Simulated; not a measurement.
# H6PbCBr3N (CH3NH3PbBr3): a band-gap study from PBEsol to G0W0 at the band limit, part 3 of 3

The study climbs from cheap functionals to G0W0 on H6PbCBr3N (CH3NH3PbBr3) and then asks what each convergence step is worth.

Density functionals, hybrids, G0W0, plane waves, PAW. Known limits of the many-body steps: not at the basis limit; no spin-orbit coupling.

So far. Step 7 (Dielectric tensor): One over ε∞ averages 0.21, somewhat under the quarter of exact exchange in PBE0. Step 8 (G0W0, 4×4×4 mesh, 169 empty bands, screening to 52 eV …): The gap on the mesh goes from 2.02 eV to 2.92 eV, a correction of +0.91 eV. Between the two edge states, bare exchange in place of the xc potential would open the gap by 5.14 eV, and correlation takes back 4.24 eV.

The structure was built from a prototype and need not be the compound's stable phase.

In doubt: masses and optical values from hybrid runs of this build are listed as unsure (step 10), which bears on the screening that GW takes from such a start.

## Step 9: G0W0, 4×4×4 mesh, 670 empty bands, screening to 130 eV, PAW set soft_1 files

Level of this step: G0W0 on PBEsol, plane waves, PAW; PAW set soft_1.

Another rung: the empty bands reach about as high as the screening cutoff, so the two stay in balance.

File input.yaml:

```yaml
crystal:
  lattice:
    - [5.8213187309, 0.0324159757, 0.0022712583]
    - [0.0324159757, 5.9404160638, -0.0047210805]
    - [0.0022712583, -0.0047210805, 5.7590484621]
  atoms:
    - { symbol: C, position: [0.9047910036, 0.9540312406, 0.9996755484] }
    - { symbol: "N", position: [0.1331001664, 0.0598188283, 0.000403052] }
    - { symbol: H, position: [0.9282636413, 0.7704293229, 0.9981643961] }
    - { symbol: H, position: [0.2285468519, 1.0146442665, 0.8532031015] }
    - { symbol: H, position: [0.8111075916, 0.007871173, 0.8434813284] }
    - { symbol: H, position: [0.1245904708, 0.2347170579, 0.0016984932] }
    - { symbol: H, position: [0.8109581835, 0.0060073127, 0.1567673347] }
    - { symbol: H, position: [0.2283561027, 1.0132046161, 0.1469151635] }
    - { symbol: Pb, position: [0.484565248, 0.4906182816, 0.4998481534] }
    - { symbol: Br, position: [0.4190289606, 0.5445179638, -0.0001332024] }
    - { symbol: Br, position: [0.4409374489, -0.0132096713, 0.500150562] }
    - { symbol: Br, position: [-0.0243269835, 0.4165431027, 0.4995236299] }
kpoints:
  mp_grid: { grid: [4, 4, 4] }
hamiltonian:
  xc: pbesol
  pseudopotentials: { kind: paw, paw: { folder: soft_1 }, xc_functional: pbe }
scf:
  occupations: { method: fixed }
gw:
  n_empty_bands: 670
  ecut_chi: 130.0
  qp_bands: [v4, c4]
  qp_kpoints: band_edges
  screening: { model: contour_deformation }
```

Run with:

```
$ dft run input.yaml --threads 2 --pin off --max-ram 92160MiB --backend cuda --events-out ev --progress --plain --runs-dir out --devices 1 --max-vram 13GiB
```

Numbers of over 12 decimals in the logs are rounded to 6 here.

The program printed:

```text
GPUs: using 1 of 1 available (devices: 1).
[...]
GPU FFT provider: cuFFT
GPU libraries: cuBLAS 13.8.2, cuFFT 12.4.0, cuSOLVER 12.3.4
Crystal: 12 atoms, lattice volume = 199.148 Å³
Basis set: ecut = 420 eV, 3881 PW (Γ)
Bands: 37, of which v1, the nominal top of the filled ones, is band 25 counted from 1 (24 counted from 0)
Symmetry: 1 space group operations
[...]
k-points: 36 of 64 (time reversal used)
[...]
GPU buffer pool allocated for 64000 grid points (all kernels)
[...]
SCF iter   1: F=—  HF=-20694.344341 eV  |F-HF|=—  |Δ(HF+E_count)|=         —  Δρ=6.40e-2  dr2=7.63e0  ethr=3.10e-3  ⟨swp⟩=4.9  Hψ=5047  notcnv=0  defer=351
[...]
SCF iter   9: F=-20691.903354 eV  HF=-20691.903354 eV  |F-HF|=3.30e-8  |Δ(HF+E_count)|=   1.24e-6  Δρ=3.44e-6  dr2=3.32e-8  ethr=2.00e-10  ⟨swp⟩=14.1  Hψ=8777  notcnv=0
SCF 1 converged in 9 iterations: F = -20691.903354 eV  dr2 = 3.32e-8
[...]
G₀W₀ screening: q 1/36
[... further progress lines ...]
SCF converged after 9 iterations
Free energy (F): -20691.903354 eV
[...]
Internal energy: -20691.903354 eV  (E = F + TS)
E sigma→0 (E₀):  -20691.903354 eV
Fermi energy:    2.745936 eV
[...]
--- Band table (eV; the first three rows and the last of 36) ---
  k-point 0: bands = [... 21 lower, 0.9325, 0.9977, 1.2029, 1.2928, 6.5361, 7.6199, 7.8135, 8.0589, ... 8 higher]
  k-point 1: bands = [... 21 lower, 0.9101, 1.0101, 1.2224, 1.3403, 6.8634, 7.1699, 7.5898, 8.1654, ... 8 higher]
  k-point 2: bands = [... 21 lower, 1.0045, 1.1372, 1.2337, 1.7364, 5.7828, 7.4549, 8.0786, 8.1034, ... 8 higher]
  k-point 35: bands = [... 21 lower, 1.1310, 1.4802, 1.4839, 2.7459, 4.7612, 4.7910, 5.0742, 7.9090, ... 8 higher]
[...]
0    22      0.9325   -19.1982     2.6469   -15.4129  0.7426    -0.2455    -0.2059  root
     0    23      0.9977   -19.1319     2.6257   -15.3776  0.7413    -0.1705    -0.1309  root
     0    24      1.2029   -19.1060     2.6787   -15.2842  0.7383     0.0180     0.0598  root
     0    25      1.2928   -19.1401     2.6628   -15.3424  0.7380     0.1162     0.1579  root
     0    26      6.5361    -4.7264    -3.5394    -8.7700  0.8160     7.0447     7.0403  root
     0    27      7.6199    -6.0982    -3.8032   -10.3294  0.7816     8.0531     8.0480  root
     0    28      7.8135    -6.8445    -3.9628   -11.3027  0.7723     8.3163     8.3087  root
     0    29      8.0589    -5.7257    -3.8164   -10.0257  0.7841     8.5491     8.5426  root
     2    22      1.0045   -19.4146     2.6441   -15.6148  0.7460    -0.1904    -0.1511  root
     2    23      1.1372   -18.9744     2.6544   -15.1534  0.7422    -0.0721    -0.0294  root
     2    24      1.2337   -19.0940     2.6709   -15.2844  0.7379     0.0525     0.0949  root
     2    25      1.7364   -19.4804     1.6305   -16.9957  0.7597     0.8654     0.8822  root
     2    26      5.7828    -9.5609    -3.5529   -13.6375  0.7818     6.3120     6.3064  root
     2    27      7.4549    -7.8722    -3.9521   -12.3084  0.7649     7.9464     7.9390  root
     2    28      8.0786    -5.9643    -3.8522   -10.3122  0.7835     8.5811     8.5744  root
     2    29      8.1034    -4.9639    -3.7375    -9.2759  0.8050     8.6846     8.6779  root
     8    22      0.8818   -19.0124     2.6500   -15.2339  0.7391    -0.2876    -0.2466  root
     8    23      0.9370   -19.1613     2.5546   -15.4810  0.7466    -0.2258    -0.1887  root
     8    24      1.2258   -19.1309     2.6239   -15.3683  0.7412     0.0466     0.0870  root
     8    25      1.8265   -19.1481     1.6034   -16.6589  0.7618     0.9228     0.9407  root
     8    26      5.1646    -9.1877    -3.3999   -13.0578  0.7871     5.6388     5.6348  root
     8    27      6.7344    -9.2252    -3.7793   -13.5191  0.7684     7.2550     7.2490  root
     8    28      7.6711    -6.1431    -3.8475   -10.5690  0.7888     8.2576     8.2496  root
     8    29      8.1442    -6.4868    -4.0044   -11.1502  0.7833     8.8130     8.8031  root
[...]
35    22      1.1310   -19.4046     2.5668   -15.6918  0.7479    -0.0524    -0.0151  root
    35    23      1.4802   -19.4181     2.5801   -15.6991  0.7440     0.3029     0.3412  root
    35    24      1.4839   -19.4178     2.5825   -15.6939  0.7440     0.3040     0.3425  root
    35    25      2.7459   -18.5320     0.7093   -17.1454  0.7760     2.0609     2.0687  root
    35    26      4.7612    -8.6828    -3.3151   -12.4376  0.7931     5.2041     5.2009  root
    35    27      4.7910    -8.3299    -3.3387   -12.1276  0.7956     5.2534     5.2499  root
    35    28      5.0742    -8.8145    -3.3133   -12.5678  0.7927     5.5175     5.5142  root
    35    29      7.9090    -4.6185    -3.7666    -9.0227  0.8098     8.5541     8.5466  root
```

The job ended after 4.2 min (1 × NVIDIA H100 80GB HBM3 (shared by 6 runs) with 2 threads of AMD EPYC 7R13 (Zen 3), shared host; peak memory 5.3 GiB; 7.6 min of CPU time).

This step gave:

```
bands summed                                 : 695
RPA ε∞ on this mesh (eigenvalues)            : 4.853, 4.928, 5.079
plane waves in the screening matrix          : 697
q-points in the mesh                         : 64
G0W0 gap on the mesh                         : 3.132 eV
k of the valence top                         : -0.5, -0.5, -0.5
k of the conduction bottom                   : -0.5, -0.5, -0.5
starting gap on the mesh                     : 2.015 eV
Z at the valence top                         : 0.7760
Z at the conduction bottom                   : 0.7931
least direct G0W0 gap on the computed points : 3.132 eV
```

Against the run with 4×4×4 mesh, 169 empty bands, screening to 52 eV, PAW set soft_1 files, the gap moves by +0.21 eV.

Limits: finite bands, cutoff and mesh; no spin-orbit coupling. v1 is the top filled band, c1 the lowest empty one. Levels before and after the correction, in eV, zero at the valence-band top of each column:

```
           conduction bottom  valence top
Kohn-Sham               2.02         0.00
     G0W0               3.13         0.00
```

```
                            level  occupation  energy (eV)
Kohn-Sham     (-0.5 -0.5 -0.5) v4           2       -1.615
Kohn-Sham  (-0.5 -0.5 -0.5) v3-v2           2       -1.266
Kohn-Sham     (-0.5 -0.5 -0.5) v1           2        0.000
Kohn-Sham     (-0.5 -0.5 -0.5) c1           0        2.015
Kohn-Sham     (-0.5 -0.5 -0.5) c2           0        2.045
Kohn-Sham     (-0.5 -0.5 -0.5) c3           0        2.328
Kohn-Sham     (-0.5 -0.5 -0.5) c4           0        5.163
     G0W0     (-0.5 -0.5 -0.5) v4           2       -2.084
     G0W0  (-0.5 -0.5 -0.5) v3-v2           2       -1.727
     G0W0     (-0.5 -0.5 -0.5) v1           2        0.000
     G0W0     (-0.5 -0.5 -0.5) c1           0        3.132
     G0W0     (-0.5 -0.5 -0.5) c2           0        3.181
     G0W0     (-0.5 -0.5 -0.5) c3           0        3.446
     G0W0     (-0.5 -0.5 -0.5) c4           0        6.478
```

The parts of the quasiparticle energy at the two band edges (eV; QP = start + Σx + Σc − Vxc):

```
      run               edge  start      Σx     Σc     Vxc     Z    QP
194 bands        valence top   2.75  -18.53   1.25  -17.15  0.78  2.61
194 bands  conduction bottom   4.76   -8.68  -2.99  -12.44  0.80  5.53
695 bands        valence top   2.75  -18.53   0.71  -17.15  0.78  2.07
695 bands  conduction bottom   4.76   -8.68  -3.32  -12.44  0.79  5.20
```

## Step 10: G0W0@HSE06, 4×4×4 mesh, 311 empty bands, screening to 78 eV, PAW set soft_1 files

The same correction from a different start measures what one shot leaves open. Bands and cutoff are not those of the step before, so part of the change comes from them.

This step: G0W0 on HSE06, plane waves, PAW; PAW set soft_1.

input.yaml, as its differences from that of step 9:

```diff
@@ -21,4 +21,4 @@
 hamiltonian:
-  xc: pbesol
-  pseudopotentials: { kind: paw, paw: { folder: soft_1 }, xc_functional: pbe }
+  xc: hse06
+  pseudopotentials: { kind: paw, paw: { folder: soft_1 } }
 scf:
@@ -26,4 +26,4 @@
 gw:
-  n_empty_bands: 670
-  ecut_chi: 130.0
+  n_empty_bands: 311
+  ecut_chi: 78
   qp_bands: [v4, c4]
```

The program printed:

```text
GPUs: using 1 of 1 available (devices: 1).
[...]
GPU FFT provider: cuFFT
GPU libraries: cuBLAS 13.8.2, cuFFT 12.4.0, cuSOLVER 12.3.4
Crystal: 12 atoms, lattice volume = 199.148 Å³
Basis set: ecut = 420 eV, 3881 PW (Γ)
Bands: 37, of which v1, the nominal top of the filled ones, is band 25 counted from 1 (24 counted from 0)
Symmetry: 1 space group operations
[...]
k-points: 36 of 64 (time reversal used)
[...]
0    28      8.3872    -6.4562    -3.5157   -10.3550  0.8085     8.7728     8.7703  root
     0    29      8.6247    -5.5586    -3.4073    -9.3252  0.8174     8.9864     8.9841  root
[...]
35    26      5.1805    -8.2984    -3.0259   -11.7593  0.8221     5.6179     5.6156  root
    35    27      5.2243    -8.0467    -3.0377   -11.5217  0.8240     5.6639     5.6616  root
    35    28      5.5002    -8.4003    -3.0206   -11.8619  0.8221     5.9435     5.9412  root
    35    29      8.5031    -4.3489    -3.3797    -8.1736  0.8387     8.9505     8.9481  root
[key lines of the parts left out:]
Free energy (F): -21004.076689 eV
Fermi energy:    2.482943 eV
```

The job ended after 3.2 min (1 × NVIDIA H100 80GB HBM3 (shared by 6 runs) with 2 threads; peak memory 3 GiB; 4.2 min of CPU time).

Numbers from this step:

| Item | Value |
| --- | --- |
| bands summed | 336 |
| RPA ε∞ on this mesh (eigenvalues) | 3.758, 3.843, 3.918 |
| plane waves in the screening matrix | 315 |
| G0W0 gap on the mesh | 3.383 eV |
| k of the valence top | -0.5, -0.5, -0.5 |
| k of the conduction bottom | -0.5, -0.5, -0.5 |
| starting gap on the mesh | 2.698 eV |
| least direct G0W0 gap on the computed points | 3.383 eV |

Against the run with 4×4×4 mesh, 670 empty bands, screening to 130 eV, PAW set soft_1 files on PBEsol, the gap moves by +0.25 eV, while the start moved by +0.68 eV.

## Step 11: The ladder

Times are wall times on 1 × NVIDIA H100 80GB HBM3 (shared by 6 runs) with 2 threads of AMD EPYC 7R13 (Zen 3), shared host, good to a factor of about two. G0W0 rows are gaps on the mesh, lowered by the amount that the mesh misses the start's edges, a rough step that assumes the same correction there.

```
                        level  gap (eV)  least direct gap (eV)     time
                       PBEsol      2.01                   2.02    8.5 s
                   PBEsol+SOC      0.89                   0.89     18 s
                        HSE06      2.69                   2.70     68 s
                    HSE06+SOC      1.54                   1.54     32 s
G0W0@PBEsol (169 empty bands)      2.91                      -     56 s
G0W0@PBEsol (670 empty bands)      3.12                      -  4.2 min
 G0W0@HSE06 (311 empty bands)      3.38                      -  3.2 min
```

## Step 12: Adding up the best estimate

```
                                                                   term      eV  running total (eV)
                                             G0W0 on the mesh, top rung   3.132               3.132
to the limit, by a line in one over the bands through the two top rungs  +0.082               3.214
                                                band edges off the mesh  −0.009               3.205
                                         spin-orbit change, from PBEsol  −1.118               2.087
```

## Step 13: Results

```yaml
pbesol_gap: 2.01 eV, indirect (only 9 meV under the direct gap)
hse06: 2.69 eV
g0w0_top_rung_on_the_mesh: 3.13 eV
best_estimate_g0w0_pbesol_with_spin_orbit_change: 2.09 eV
gw_settings_of_the_top_rung: 4×4×4 mesh, 670 empty bands, screening to 130 eV, PAW set soft_1 files
known_limits: one-shot GW, static lattice; one k mesh, untested
```

The best estimate for G0W0@PBEsol is 2.09 eV, direct by PBEsol+SOC, against 0.89 eV at the start (both with spin-orbit coupling). The limit rests on the two highest rungs, unchecked by another pair. Among the functionals HSE06 comes nearest: −0.51 eV from the estimate without its spin-orbit term (3.21 eV). The RPA ε∞ on the GW mesh averages 5.0 against 4.7 from perturbation theory, which takes a denser mesh of its own and holds the xc response as well. A spin-orbit term this large, taken from DFT and added afterwards, is rough: it also changes the screening and the orbitals that GW builds on. All runs took 14 min, 61 % of it in G0W0.

[Paths, hosts, dates, memory and timing lines, banners, echoed tables and standing remarks are left out of the program output.]

[Logs are printed without paths, hosts, clocks, repeated set-up lines and the standing remarks that a program may print on its own settings, such as how far it seeks lower states.]

[Runs of the session that timed out or met a known fault of the program may be left out.]

[Cells called generated may have been cut or substituted from an entry of the Crystallography Open Database or the Materials Project.]

[Hosts, paths, dates, database ids (printed as entryN), source tags and the programs' standing remarks are cut or masked in the printed files.]
